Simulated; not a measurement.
Records of electronic-structure calculations.

```json
{"subject": "BaS (model cell, started as NiAs type): from the cell to its phonons", "lattice_ang": [[4.3759, -0.0, 0.0], [-2.1879, 3.7896, 0.0], [0.0, 0.0, 7.6839]], "atoms": [["Ba", 0.0, 0.0, 0.0], ["Ba", 0.0, 0.0, 0.5], ["S", 0.3333, 0.6667, 0.25], ["S", 0.6667, 0.3333, 0.75]], "method": "DFT PBEsol, scalar-relativistic, plane waves, PAW; PAW set soft_1", "program": "unnamed code", "settings_of_one_run": "cutoff 420 eV, 6×6×4 k-mesh, 3×3×2 q-mesh, fixed occupations, PAW set soft 1", "cost": "5 runs, 6.6 min in all on 4 threads of Arm Neoverse V2, shared host (the runs of this entry)", "notes": "The structure was built from a prototype and need not be the compound’s stable phase. The program’s warnings: phonon interpolation lacks quadrupole term. The program warns that the interpolation holds no quadrupole term, so branches close to Γ can be off in this crystal. Spin-orbit coupling is left out, which can matter for the heavy elements here. The PAW files were made for PBE and serve the other functionals too. The starting cell was built on a prototype and not taken from a measurement, so the phase need not exist. With the macroscopic field of the longitudinal modes the top of the zone-centre spectrum lies at 258 cm⁻¹, against 231 cm⁻¹ without it. These are harmonic frequencies at zero temperature: anharmonic shifts, linewidths and thermal expansion are left out.", "results": {"space_group_after_relaxation_within_0p01_a": "P6_3/mmc", "volume_per_atom": "31.9 Å³", "gap_on_the_k_mesh": "2.26 eV", "highest_optical_mode_at_the_zone_centre_no_lo_to_term": "231 cm⁻¹", "top_of_the_zone_centre_spectrum_with_the_field": "258 cm⁻¹", "lowest_optical_zone_centre_mode": "48.8 cm⁻¹", "mean_high_frequency_dielectric_constant": "5.02", "mean_static_dielectric_constant": "15.6", "largest_born_charge_third_of_the_trace": "2.66 e", "lowest_mode_on_the_q_mesh_acoustic_modes_at_gamma_apart": "39.5 cm⁻¹", "highest_frequency_on_the_path_or_at_a_solved_wavevector": "258 cm⁻¹", "zero_point_energy_per_atom": "23.4 meV", "heat_capacity_at_300_k": "24.1 J/(mol atoms K)", "vibrational_entropy_at_300_k": "40.9 J/(mol atoms K)", "debye_temperature_second_moment": "256 K", "imaginary_modes_on_the_3x3x2_q_mesh": "none"}}
```

[Logs are printed without paths, hosts, clocks, repeated set-up lines and the standing remarks that a program may print on its own settings, such as how far it seeks lower states.]

[Hosts, paths, dates, database ids (printed as entryN), source tags and the programs' standing remarks are cut or masked in the printed files.]
